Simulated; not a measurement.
## What other settings do to the phonons of Nb2NF2 monolayer

Wanted: the effect of changed and faulty phonon settings on Nb2NF2 monolayer.

Method: DFT PBE, scalar-relativistic, plane waves, PAW; PAW set soft_1.

## Step 1: Set-up

The cell holds 5 atoms: 1 N, 2 Nb and 2 F. Its edges and angles: a = 3.274 Å, b = 3.274 Å, c = 33.200 Å, α = 90.0°, β = 90.0°, γ = 120.0°. Vacuum lies along c.

## Step 2: Modes at Γ

The cell comes from relaxations at this level that are not shown. The zone centre comes first: it holds the modes that light can see, as far as symmetry allows. No field response is asked, since the mesh shows no gap.

The input, input.yaml:

```yaml
crystal:
  lattice:
    - [3.2736513786, 0.0, 0.0]
    - [-1.6368256893, 2.835065257, 0.0]
    - [0.0, 0.0, 33.2]
  atoms:
    - { symbol: "N", position: [0.0, 0.0, 0.3012048193] }
    - { symbol: Nb, position: [0.3333333333, 0.6666666667, 0.3318222846] }
    - { symbol: Nb, position: [0.6666666667, 0.3333333333, 0.270587354] }
    - { symbol: F, position: [0.6666666667, 0.3333333333, 0.3715011905] }
    - { symbol: F, position: [0.3333333333, 0.6666666667, 0.230908448] }
  periodic: [true, true, false]
kpoints:
  mp_grid: { grid: [12, 12, 1] }
hamiltonian:
  xc: pbe
  pseudopotentials: { kind: paw, paw: { folder: soft_1 } }
scf:
  occupations: { method: methfessel_paxton, width: 0.2 }
output:
  eigenvalues: true
phonons:
  method: dfpt
```

Launch:

```console
dft run input.yaml --threads 4 --pin off --max-ram 16384MiB --backend cpu --events-out ev --progress --plain --runs-dir out
```

Numbers of over 12 decimals in the logs are rounded to 6 here.

The log of the run:

```text
Warning: crystal.symmetry: narrowed to the stabiliser of the run's FFT grids — unitary ops 12 → 6. A phonons.method: dfpt run fills in the rows of the dynamical matrix that it does not solve by its symmetry operations, which is exact only for operations that map its FFT grids onto themselves: filled in by any other, the frequencies could depend on the order in which like atoms are typed, or, by more than the grids' own error, on where the crystal sits among the grids' points. Excluded: 6 operations. The run can therefore solve more perturbations, solve them on more k-points, or both, and cost more. [rest of the remark cut]
Engine: dft, aarch64-unknown-linux-gnu
Pseudopotentials: kind: paw
Pseudopotential: N, paw, valence charge 5, recommended cutoff 420 eV (normal), soft_1/N.paw
Pseudopotential: Nb, paw, valence charge 13, recommended cutoff 420 eV (normal), soft_1/Nb.paw
Pseudopotential: F, paw, valence charge 7, recommended cutoff 420 eV (normal), soft_1/F.paw
Functional definition: PBE
  parameter kappa = 0.804
  parameter beta = 0.066725
  exchange = pbe_x(kappa = kappa, mu = beta*pi^2/3)
  correlation = pbe_c(beta = beta)
Crystal: 5 atoms, lattice volume = 308.130 Å³
Basis set: ecut = 420 eV, 6135 PW (Γ), exchange–correlation on 48×48×450 points (8 copies of the dense FFT grid, shifted against one another)
Bands: 28, of which v1, the nominal top of the filled ones, is band 23 counted from 1 (22 counted from 0)
Symmetry: 12 space group operations
k-points: 43 of 144 (irreducible under 2 space group operations, time reversal used)
Non-local potential: N, projectors of the file, l = 0: 2, l = 1: 2, l = 2: 1
Non-local potential: Nb, projectors of the file, l = 0: 3, l = 1: 2, l = 2: 2, l = 3: 1
Non-local potential: F, projectors of the file, l = 0: 2, l = 1: 2, l = 2: 1
PAW form: soft (Blöchl's): semilocal exchange-correlation on the pseudo side does not see the compensation charge
PAW one-centre angular grid: N, 110 points (default); XC on 64 Gauss nodes
PAW one-centre angular grid: Nb, 590 points (default); XC on 64 Gauss nodes
PAW one-centre angular grid: F, 110 points (default); XC on 64 Gauss nodes
Initial density: superposition of atomic densities (neutral atoms: chi_scale 0, normalization atom)
Initial wavefunctions: pseudopotential atomic-orbital guess
Functional: x = pbe(κ = 0.804, μ = 0.219515), c = pbe(β = 0.066725)
SCF iter   1: F=—  HF=-11114.411590 eV  |F-HF|=—  |Δ(HF+E_count)|=         —  Δρ=7.24e-2  dr2=2.17e1  ethr=3.10e-3  ⟨swp⟩=10.9  Hψ=8167  notcnv=0
preconditioner: auto → LDOS  [metal: Δε(μ)=0.034 eV  Ē_g=10.354 eV  σ=0.200 eV  W_gap=0.14  n_scr=20 (ndim 8)  ℏωp=10.6 eV  f_vac=0.773  D(μ)=3.27/eV (n_scr^D=14)  β→1.0]
SCF iter   2: F=—  HF=-11110.047534 eV  |F-HF|=—  |Δ(HF+E_count)|=    4.36e0  S|Δr|=    0.00e0  Δρ=4.91e-2  dr2=5.30e0  ethr=3.10e-3  ⟨swp⟩=5.4  Hψ=4396  notcnv=0  defer=26
SCF iter   3: F=—  HF=-11108.880700 eV  |F-HF|=—  |Δ(HF+E_count)|=    1.17e0  S|Δr|=    0.00e0  Δρ=2.23e-2  dr2=9.89e-1  ethr=3.10e-3  ⟨swp⟩=4.7  Hψ=4202  notcnv=0  defer=24
SCF iter   4: F=—  HF=-11108.597909 eV  |F-HF|=—  |Δ(HF+E_count)|=   2.83e-1  S|Δr|=    0.00e0  Δρ=3.66e-3  dr2=2.98e-2  ethr=2.20e-3  ⟨swp⟩=3.2  Hψ=2750  notcnv=0  defer=22
SCF iter   5: F=—  HF=-11108.598005 eV  |F-HF|=—  |Δ(HF+E_count)|=   9.64e-5  S|Δr|=    0.00e0  Δρ=8.62e-4  dr2=1.82e-3  ethr=6.61e-5  ⟨swp⟩=3.3  Hψ=2722  notcnv=0  defer=22
SCF iter   6: F=—  HF=-11108.597561 eV  |F-HF|=—  |Δ(HF+E_count)|=   4.45e-4  S|Δr|=    0.00e0  Δρ=2.36e-4  dr2=8.94e-5  ethr=4.04e-6  ⟨swp⟩=3.8  Hψ=2885  notcnv=0  defer=22
SCF iter   7: F=—  HF=-11108.597600 eV  |F-HF|=—  |Δ(HF+E_count)|=   3.90e-5  S|Δr|=    0.00e0  Δρ=4.80e-5  dr2=4.45e-6  ethr=1.99e-7  ⟨swp⟩=3.7  Hψ=2861  notcnv=0  defer=22
SCF iter   8: F=—  HF=-11108.597426 eV  |F-HF|=—  |Δ(HF+E_count)|=   1.74e-4  S|Δr|=    0.00e0  Δρ=1.30e-5  dr2=4.56e-7  ethr=9.90e-9  ⟨swp⟩=4.1  Hψ=3066  notcnv=0  defer=22
SCF iter   9: F=—  HF=-11108.597426 eV  |F-HF|=—  |Δ(HF+E_count)|=   3.12e-7  S|Δr|=    0.00e0  Δρ=2.06e-6  dr2=7.90e-9  ethr=1.01e-9  ⟨swp⟩=3.2  Hψ=2585  notcnv=0  defer=22
SCF iter  10: F=—  HF=-11108.597426 eV  |F-HF|=—  |Δ(HF+E_count)|=   9.64e-8  S|Δr|=    0.00e0  Δρ=4.52e-7  dr2=3.90e-10  ethr=1.76e-11  ⟨swp⟩=3.8  Hψ=3086  notcnv=0  defer=22
SCF iter  11: F=—  HF=-11108.597426 eV  |F-HF|=—  |Δ(HF+E_count)|=   1.76e-8  S|Δr|=    0.00e0  Δρ=1.05e-7  dr2=2.34e-11  ethr=1.00e-12  ⟨swp⟩=3.6  Hψ=2875  notcnv=0  defer=22
SCF iter  12: F=-11108.597426 eV  HF=-11108.597426 eV  |F-HF|=3.64e-12  |Δ(HF+E_count)|=  5.68e-10  S|Δr|=    0.00e0  Δρ=1.84e-8  dr2=7.43e-13  ethr=1.00e-12  ⟨swp⟩=19.1  Hψ=10568  notcnv=0
SCF 1 converged in 12 iterations: F = -11108.597426 eV  dr2 = 7.43e-13
  greatest PAW one-centre occupation: 0.998 electrons in one spin orbital (limit 2), on the Nb atom at site 2 (counted from 0), in its partial waves of l = 0
DFPT response loops at Γ: preconditioner auto → none (partly filled bands, converged f_vac=0.785); β = 0.50; Broyden in place of MSR1
SCF converged after 12 iterations
Stability not checked: this state was not tested for a lower state beside it, because cold or Methfessel-Paxton smearing, or corrected tetrahedra, fill the levels in a way that the test cannot read (fill_not_monotonic; see scf.lower_state_search)
Free energy (F): -11108.597426 eV
Harris-Foulkes:  -11108.597426 eV  (|F-HF|=3.64e-12)
Internal energy: -11108.603404 eV  (E = F + TS)
E sigma→0 (E₀):  -11108.598921 eV
Entropy (-TS):   0.005978 eV (1.196 meV/atom)
Fermi energy:    -3.942370 eV
Step filling:    the computed levels leave a gap of 0.0628 eV = 0.3 smearing widths at the electron count; against every level under it full and every level over it empty, smearing changes F+E_penalty+E_count by +2.349 meV and its σ→0 estimate by +0.854 meV
--- Per-component energies (eV) ---
  E_band       = -1063.965054
  E_kinetic    = 1272.052578
  E_local      = -130639.731384  (includes V_loc(G=0)·N_el)
  E_nonlocal   = 400.154150
  E_hartree    = 64489.129610
  E_xc         = -545.013081
  E_vxc        = -674.434838  (∫ρ·V_xc dr)
  E_paw        = -6701.961543  (= ΣΔE_a)
  E_vpaw       = -400.267166  (= ΣTr[D̂ρ^β])
  E_aug_tail   = 0.002407  (compensation charges beyond the density's cutoff)
  E_ewald      = 60616.763860
  E_smearing   = 0.005978  (= −TS)
  E_closure    = -0.000000  (closes the sum)
  Σ components = -11108.597426   (vs F -11108.597426, Δ=0.00e0)
--- Band table (eV; the first three rows and the last of 43) ---
  k-point 0: bands = [... 19 lower, -9.8470, -6.1899, -6.1899, -4.0629, -3.6375, -2.7229, -2.7229, -2.3190, ... 1 higher]
  k-point 1: bands = [... 19 lower, -9.8177, -6.3166, -6.0604, -4.1091, -3.4627, -2.8398, -2.7295, -2.5680, ... 1 higher]
  k-point 2: bands = [... 19 lower, -9.7979, -6.5981, -5.7001, -4.2915, -3.3930, -2.6827, -2.6089, -2.4800, ... 1 higher]
  k-point 42: bands = [... 19 lower, -9.9070, -6.2709, -5.7819, -3.8094, -2.5445, -2.4043, -1.8427, -1.7525, ... 1 higher]
--- Phonons (Γ-DFPT): 10 representative perturbations + reference, on 43 of 144 k-points (Σ response iterations 59) ---
  ASR residual: 2.551e-5 → 0.000e0 eV/Å²; symmetrization residual: 1.205e-5 eV/Å²
  The last average, over the group as it would stand without the narrowing to the FFT grids, took up to 3.949e-6 eV/Å² of the zone centre's force constants
  ASR residual per site (eV/Å²): 2.55e-5 1.61e-5 1.91e-5 5.91e-6 8.93e-6
  Γ frequencies (cm⁻¹): 0.00 0.00 0.00 151.00 151.00 209.64 209.64 239.97 239.97 262.91 324.69 391.68 410.43 626.06 626.06
  non-analytic LO–TO correction: not included (Born effective charges unavailable; polar crystals: no LO–TO splitting at Γ)
```

The job ended after 2.6 min (4 threads of Arm Neoverse V2, shared host; peak memory 1.6 GiB).

Reading the cycles: dr2 is the Hartree energy of the density residual (eV), the measure of convergence; HF is the Harris–Foulkes estimate of the energy, which meets the free energy F at convergence.

Numbers from this step:

| Item | Value |
| --- | --- |
| gap on the k-mesh | 0 eV |
| sum-rule residual before enforcement | 2.55e-5 eV/Å² |
| point group | -3m |
| area per atom | 1.856 Å² |
| highest optical mode at the zone centre (no LO-TO term) | 626.1 cm⁻¹ |
| lowest optical zone-centre mode | 151 cm⁻¹ |

Patterns of degenerate modes are one choice out of their space. The modes at Γ (shares of kinetic energy by element, %):

```tsv
mode	frequency (cm⁻¹)	symmetry	N %	Nb %	F %
1	0.0	acoustic	6	78	16
2	0.0	acoustic	6	78	16
3	0.0	acoustic	6	78	16
4	151.0	Eg	0	65	35
5	151.0	Eg	0	65	35
6	209.6	Eu	0	16	84
7	209.6	Eu	0	16	84
8	240.0	Eg	0	35	65
9	240.0	Eg	0	35	65
10	262.9	A1g	0	54	46
11	324.7	A2u	76	14	10
12	391.7	A2u	18	7	74
13	410.4	A1g	0	46	54
14	626.1	Eu	94	6	0
15	626.1	Eu	94	6	0
```

Displacements in mode 5 (151.0 cm⁻¹), the largest set to 1:
```
N1   0.00  0.00  0.00
Nb2  0.62 -0.08  0.00
Nb3 -0.62  0.08  0.00
F4   1.00 -0.13  0.00
F5  -1.00  0.13  0.00
```

Displacements in mode 9 (240.0 cm⁻¹), the largest set to 1:
```
N1   0.00  0.00  0.00
Nb2 -0.33  0.01  0.00
Nb3  0.33 -0.01  0.00
F4   1.00 -0.04  0.00
F5  -1.00  0.04  0.00
```

Before it was imposed, the acoustic sum rule was missed by 2.6e-5 eV/Å². Small misses are needed for a sound result but don't prove that mesh and cutoff are converged. The lowest optical mode is real, 151 cm⁻¹.

## Step 3: Response at finite wavevector

Stability and thermal properties need the whole zone. Linear response on a 6×6×1 q mesh gives force constants as far as a supercell of that size would.

input.yaml: that of step 2 with these lines changed.

```diff
@@ -23 +23,10 @@
   method: dfpt
+  qmesh: [6, 6, 1]
+  temperatures: { t_max: 1000, t_step: 50 }
+  qpath:
+    path:
+      - [0.0, 0.0, 0.0]
+      - [0.5, 0.0, 0.0]
+      - [0.33333333, 0.33333333, 0.0]
+      - [0.0, 0.0, 0.0]
+    npoints: 10
```

The log of the run:

```text
[...]
Crystal: 5 atoms, lattice volume = 308.130 Å³
Basis set: ecut = 420 eV, 6135 PW (Γ), exchange–correlation on 48×48×450 points (8 copies of the dense FFT grid, shifted against one another)
Bands: 28, of which v1, the nominal top of the filled ones, is band 23 counted from 1 (22 counted from 0)
Symmetry: 12 space group operations
k-points: 19 of 144 (irreducible under 6 space group operations, time reversal used)
[...]
SCF iter   1: F=—  HF=-11114.412355 eV  |F-HF|=—  |Δ(HF+E_count)|=         —  Δρ=7.24e-2  dr2=2.17e1  ethr=3.10e-3  ⟨swp⟩=11.1  Hψ=3685  notcnv=0
[...]
SCF iter  12: F=-11108.597426 eV  HF=-11108.597426 eV  |F-HF|=7.09e-11  |Δ(HF+E_count)|=  5.26e-10  S|Δr|=    0.00e0  Δρ=2.50e-8  dr2=1.19e-12  ethr=1.00e-12  ⟨swp⟩=19.2  Hψ=4711  notcnv=0
SCF 1 converged in 12 iterations: F = -11108.597426 eV  dr2 = 1.19e-12
[...]
phonons: the bands overlap, so this run is a metal and interpolates without the dipole-dipole term. If the crystal is really an insulator or semiconductor, its LO-TO splitting is missing
NSCF: frozen V_eff on 19 k-points
[...]
DFPT response loops at q = (0, 0, 0) (fractional): preconditioner auto → none (partly filled bands, converged f_vac=0.785); β = 0.50; Broyden in place of MSR1
[...]
SCF converged after 12 iterations
[...]
Free energy (F): -11108.597426 eV
[...]
Internal energy: -11108.603404 eV  (E = F + TS)
E sigma→0 (E₀):  -11108.598921 eV
Entropy (-TS):   0.005978 eV (1.196 meV/atom)
Fermi energy:    -3.942369 eV
[...]
--- Band table (eV; the first three rows and the last of 19) ---
  k-point 0: bands = [... 19 lower, -9.8470, -6.1899, -6.1899, -4.0629, -3.6375, -2.7229, -2.7229, -2.3190, ... 1 higher]
  k-point 1: bands = [... 19 lower, -9.8177, -6.3166, -6.0604, -4.1091, -3.4627, -2.8398, -2.7295, -2.5680, ... 1 higher]
  k-point 2: bands = [... 19 lower, -9.7979, -6.5981, -5.7001, -4.2915, -3.3930, -2.6827, -2.6089, -2.4800, ... 1 higher]
  k-point 18: bands = [... 19 lower, -9.9513, -5.4019, -5.4019, -5.3624, -2.2863, -2.2863, -1.9612, -0.9358, ... 1 higher]
--- Phonons (Γ-DFPT): 10 representative perturbations + reference (Σ response iterations 56) ---
  ASR residual: 5.544e-5 → 0.000e0 eV/Å²; symmetrization residual: 6.489e-6 eV/Å²
[...]
ASR residual per site (eV/Å²): 5.54e-5 2.74e-5 1.65e-5 1.65e-5 1.89e-5
[...]
--- Phonons (arbitrary-q DFPT): 7 irreducible q on the 6×6×1 mesh ---
  q = [0.0000, 0.0000, 0.0000] (star 1, of the zone-centre solve; hermiticity 5.36e-7, symmetrization 8.42e-14, taken by the last average 2.23e-7): -0.00 0.00 0.00 151.00 151.00 209.64 209.64 239.97 239.97 262.91 324.69 391.68 410.43 626.06 626.06
  q = [0.0000, 0.1667, 0.0000] (star 6, 15 solved perturbations on 78 of 144 k-point pairs; hermiticity 6.17e-7, symmetrization 6.33e-11, taken by the last average 3.80e-7): -90.64 -43.58 41.33 121.76 147.68 216.01 221.06 231.21 232.83 253.75 340.98 370.65 380.95 619.83 626.01
[...]
q = [0.1667, 0.1667, 0.0000] (star 6, 10 solved perturbations in 1110 linear systems a pass and spin channel, the states on 144 of 144 k-point pairs; hermiticity 2.72e-7, symmetrization 2.80e-10, taken by the last average 9.42e-7): -129.01 -53.13 117.66 135.05 170.37 212.33 219.35 220.95 230.84 261.63 335.25 346.03 401.46 630.24 632.52
[...]
sum rule: each row above includes the acoustic sum rule's correction from the zone centre's row sums; it moved no ω² by more than (1.04 cm⁻¹)²
  mesh force constants: q→R imaginary residual 2.81e-18; ASR residual 5.544e-5 → 0.000e0 eV/Å²; symmetrization residual 1.421e-14 eV/Å²
  interpolated dispersion: 31 rows × 15 modes
  density of states and harmonic sums: on the 24×24×1 q-mesh, interpolated from the force constants of a 6×6×1 supercell (no non-analytic term)
  largest difference from the sums on the solved wave vectors: F 3.19e-2 eV, S 4.14e-5 and C_V 9.42e-6 eV/K
  zero-point energy: 0.243353 eV/cell   skipped modes (ω ≤ 0): 122, of them read as no rigid motion or as one in doubt: 119 (1.969e0 modes/cell left out, lowest -164.11 cm⁻¹)   left out of the sums: 1.32e-1 of the cell's modes: C_V's classical limit lies that fraction below 3 k_B per atom; for a crystal, a wire or a layer, F and S can be off by more, and a phonons.interpolated_qmesh denser along its periods is the remedy for the sampling
```

The job ended after 33 min (4 threads; peak memory 2.8 GiB; 2.2 h of CPU time).

This step gave:

- sum-rule residual before enforcement: 5.54e-5 eV/Å²
- lowest frequency on the path: -164.1 cm⁻¹
- highest frequency on the path or at a solved wavevector: 642.5 cm⁻¹
- lowest mode on the q mesh (acoustic modes at Γ apart): -164.1 cm⁻¹

Frequencies (cm⁻¹) solved at each irreducible wavevector; negative means imaginary. Frequencies by wavevector, by row:

```tsv
q in reciprocal lattice units	star	mode 1	mode 2	mode 3	mode 4	mode 13	mode 14	mode 15
0 0 0	1	0	0	0	151	410.4	626.1	626.1
0 0.1667 0	6	-90.6	-43.6	41.3	121.8	380.9	619.8	626
0 0.3333 0	6	-122.2	-49.6	124.4	154	416	630.7	634.9
0 -0.5 0	3	-164.1	-78.5	162.7	172.5	437.1	617.8	633.1
0.1667 0.1667 0	6	-129	-53.1	117.7	135.1	401.5	630.2	632.5
0.1667 0.3333 0	12	-144.9	-77.3	134.1	164.8	430.1	627.7	638.9
0.3333 0.3333 0	2	-120	-16.4	-16.4	193.1	436.1	640	640
```

Symmetry leaves 7 wavevectors to solve. The lowest mode among them, the acoustic zeros apart, lies at q = (0, -0.5, 0) and is imaginary, 164.1i cm⁻¹, so the energy falls along it.

## Step 4: Test: three SCF iterations

The change under test: three SCF iterations. The ground state may not be reached. Against the base run the input also has no q mesh.

input.yaml: that of step 3 with these lines changed.

```diff
@@ -19,2 +19,3 @@
   occupations: { method: methfessel_paxton, width: 0.2 }
+  max_iter: 3
 output:
@@ -23,10 +24 @@
   method: dfpt
-  qmesh: [6, 6, 1]
-  temperatures: { t_max: 1000, t_step: 50 }
-  qpath:
-    path:
-      - [0.0, 0.0, 0.0]
-      - [0.5, 0.0, 0.0]
-      - [0.33333333, 0.33333333, 0.0]
-      - [0.0, 0.0, 0.0]
-    npoints: 10
```

The log of the run:

```text
Warning: crystal.symmetry: narrowed to the stabiliser of the run's FFT grids — unitary ops 12 → 6. A phonons.method: dfpt run fills in the rows of the dynamical matrix that it does not solve by its symmetry operations, which is exact only for operations that map its FFT grids onto themselves: filled in by any other, the frequencies could depend on the order in which like atoms are typed, or, by more than the grids' own error, on where the crystal sits among the grids' points. Excluded: 6 operations. The run can therefore solve more perturbations, solve them on more k-points, or both, and cost more. [rest of the remark cut]
Engine: dft, aarch64-unknown-linux-gnu
Pseudopotentials: kind: paw
Pseudopotential: N, paw, valence charge 5, recommended cutoff 420 eV (normal), soft_1/N.paw
Pseudopotential: Nb, paw, valence charge 13, recommended cutoff 420 eV (normal), soft_1/Nb.paw
Pseudopotential: F, paw, valence charge 7, recommended cutoff 420 eV (normal), soft_1/F.paw
Functional definition: PBE
  parameter kappa = 0.804
  parameter beta = 0.066725
  exchange = pbe_x(kappa = kappa, mu = beta*pi^2/3)
  correlation = pbe_c(beta = beta)
Crystal: 5 atoms, lattice volume = 308.130 Å³
Basis set: ecut = 420 eV, 6135 PW (Γ), exchange–correlation on 48×48×450 points (8 copies of the dense FFT grid, shifted against one another)
Bands: 28, of which v1, the nominal top of the filled ones, is band 23 counted from 1 (22 counted from 0)
Symmetry: 12 space group operations
k-points: 43 of 144 (irreducible under 2 space group operations, time reversal used)
Non-local potential: N, projectors of the file, l = 0: 2, l = 1: 2, l = 2: 1
Non-local potential: Nb, projectors of the file, l = 0: 3, l = 1: 2, l = 2: 2, l = 3: 1
Non-local potential: F, projectors of the file, l = 0: 2, l = 1: 2, l = 2: 1
PAW form: soft (Blöchl's): semilocal exchange-correlation on the pseudo side does not see the compensation charge
PAW one-centre angular grid: N, 110 points (default); XC on 64 Gauss nodes
PAW one-centre angular grid: Nb, 590 points (default); XC on 64 Gauss nodes
PAW one-centre angular grid: F, 110 points (default); XC on 64 Gauss nodes
Initial density: superposition of atomic densities (neutral atoms: chi_scale 0, normalization atom)
Initial wavefunctions: pseudopotential atomic-orbital guess
Functional: x = pbe(κ = 0.804, μ = 0.219515), c = pbe(β = 0.066725)
SCF iter   1: F=—  HF=-11114.414583 eV  |F-HF|=—  |Δ(HF+E_count)|=         —  Δρ=7.24e-2  dr2=2.17e1  ethr=3.10e-3  ⟨swp⟩=11.1  Hψ=19754  notcnv=0
preconditioner: auto → LDOS  [metal: Δε(μ)=0.034 eV  Ē_g=10.354 eV  σ=0.200 eV  W_gap=0.14  n_scr=20 (ndim 8)  ℏωp=10.6 eV  f_vac=0.773  D(μ)=3.27/eV (n_scr^D=14)  β→1.0]
SCF iter   2: F=—  HF=-11110.061367 eV  |F-HF|=—  |Δ(HF+E_count)|=    4.35e0  S|Δr|=    0.00e0  Δρ=4.95e-2  dr2=5.40e0  ethr=3.10e-3  ⟨swp⟩=11.3  Hψ=15985  notcnv=0
SCF iter   3: F=—  HF=-11108.885748 eV  |F-HF|=—  |Δ(HF+E_count)|=    1.18e0  S|Δr|=    0.00e0  Δρ=2.25e-2  dr2=1.02e0  ethr=3.10e-3  ⟨swp⟩=12.3  Hψ=14694  notcnv=0
Error: did not converge after 3 iterations: dr2 = 1.02e0 (threshold 1.00e-11), under the density mixer `msr1`, which `scf.mixing.algorithm: auto` chose by the deck's other keys (type `scf.mixing.algorithm: msr1` to keep it); raise `scf.max_iter`, which need not help a stalled SCF, or adjust the mixing (`scf.mixing`) or, under a smearing, its width (`scf.occupations.width`, in either direction: another width is another result); this SCF holds its density and magnetisation to the symmetry operations that it keeps, and cannot end on a state that breaks one of them: if the state sought breaks one, re-run with `crystal.symmetry.detect: [rest of the remark cut]
```

Run time: 6.9 s. Hardware: 4 threads; peak memory 0.71 GiB.

No converged result was reached; the numbers in the log don't describe the system.

The fault put into the input: too few SCF iterations.

(Continued in part 2 of 2.)

[Logs are printed without paths, hosts, clocks, repeated set-up lines and the standing remarks that a program may print on its own settings, such as how far it seeks lower states.]

[Hosts, paths, dates, database ids (printed as entryN), source tags and the programs' standing remarks are cut or masked in the printed files.]
